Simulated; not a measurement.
# GaN monolayer: optical mode 3 E' single part against strain, fitted and tested on a withheld row

System: GaN monolayer, 1 Ga and 1 N in the cell. From the study “GaN monolayer under uniaxial strain along a, the zigzag direction, with the width clamped”.

Method: DFT PBE, scalar-relativistic, plane waves, PAW; PAW set soft_1. Settings shared by all rows: cutoff 420 eV, 9×9×1 k-mesh. The width is clamped, so the contraction across the strain that a free sheet shows is left out. These are harmonic frequencies at zero temperature: anharmonic shifts, linewidths and thermal expansion are left out. The starting cell was built on a prototype and not taken from a measurement. Only the zone centre was solved, so an instability at another wavevector cannot show here. In a sheet the LO-TO splitting vanishes at the zone centre, so no such term is missing here.

Optical modes are counted from below at rest and tracked from member to member by their patterns, and modes that stay within 0.3 cm⁻¹ of each other stand once; the cell is clamped and the atoms are relaxed.

The table, with one value held back:

| strain (%) | optical mode 3 E' single part (cm⁻¹) |
| --- | --- |
| -3 | ? |
| -2 | 733.2 |
| -1 | 717.8 |
| 0 | 701.7 |
| 1 | 684.6 |
| 2 | 666.9 |
| 3 | 648.4 |
| 4 | 629.2 |
| 5 | 609.3 |

Q: What optical mode 3 E' single part should the row at strain = -3 % hold? Fit a suitable law to the other rows.

**Law.** A mode that keeps its pattern shifts smoothly with strain, linearly at first; a cubic holds the slope and its change. In symbols, ω = c0 + c1 x + c2 x² + c3 x³, x in %, with optical mode 3 E' single part in cm⁻¹.

**Fit.** Least squares on 8 rows gives c0 = 701.638, c1 = -16.595, c2 = -0.39838 and c3 = 0.004798.

| strain (%) | computed | fit | computed − fit |
| --- | --- | --- | --- |
| -2 | 733.2 | 733.20 | 0.00 |
| -1 | 717.8 | 717.83 | -0.03 |
| 0 | 701.7 | 701.64 | 0.06 |
| 1 | 684.6 | 684.65 | -0.05 |
| 2 | 666.9 | 666.89 | 0.01 |
| 3 | 648.4 | 648.40 | 0.00 |
| 4 | 629.2 | 629.19 | 0.01 |
| 5 | 609.3 | 609.30 | 0.00 |

At zero strain the mode shifts by -16.6 cm⁻¹, or -2.37 %, for each percent of strain.

**Prediction.** At strain = -3 % the law predicts 747.71 cm⁻¹. The computed value is 747.7 cm⁻¹, within one unit of its last digit of the prediction. The row lies beyond the fitted rows, so this is an extrapolation. The miss is of the size of the rounding of the printed values.

Measured cost of this study's runs, whether or not they are used above (PBE, GaN, 2 atoms, k-mesh 9×9×1, cutoff 420 eV), all on 4 threads of AMD EPYC 9R45 (Zen 5), shared host:

| run | runs | wall time |
| --- | --- | --- |
| cell relaxation | 2 | 2.5 to 3 s each |
| DFPT phonons | 9 | 5.6 to 6.7 s each |
| relaxation of atoms | 8 | 3.3 to 4 s each |

[Hosts, paths, dates, database ids (printed as entryN), source tags and the programs' standing remarks are cut or masked in the printed files.]
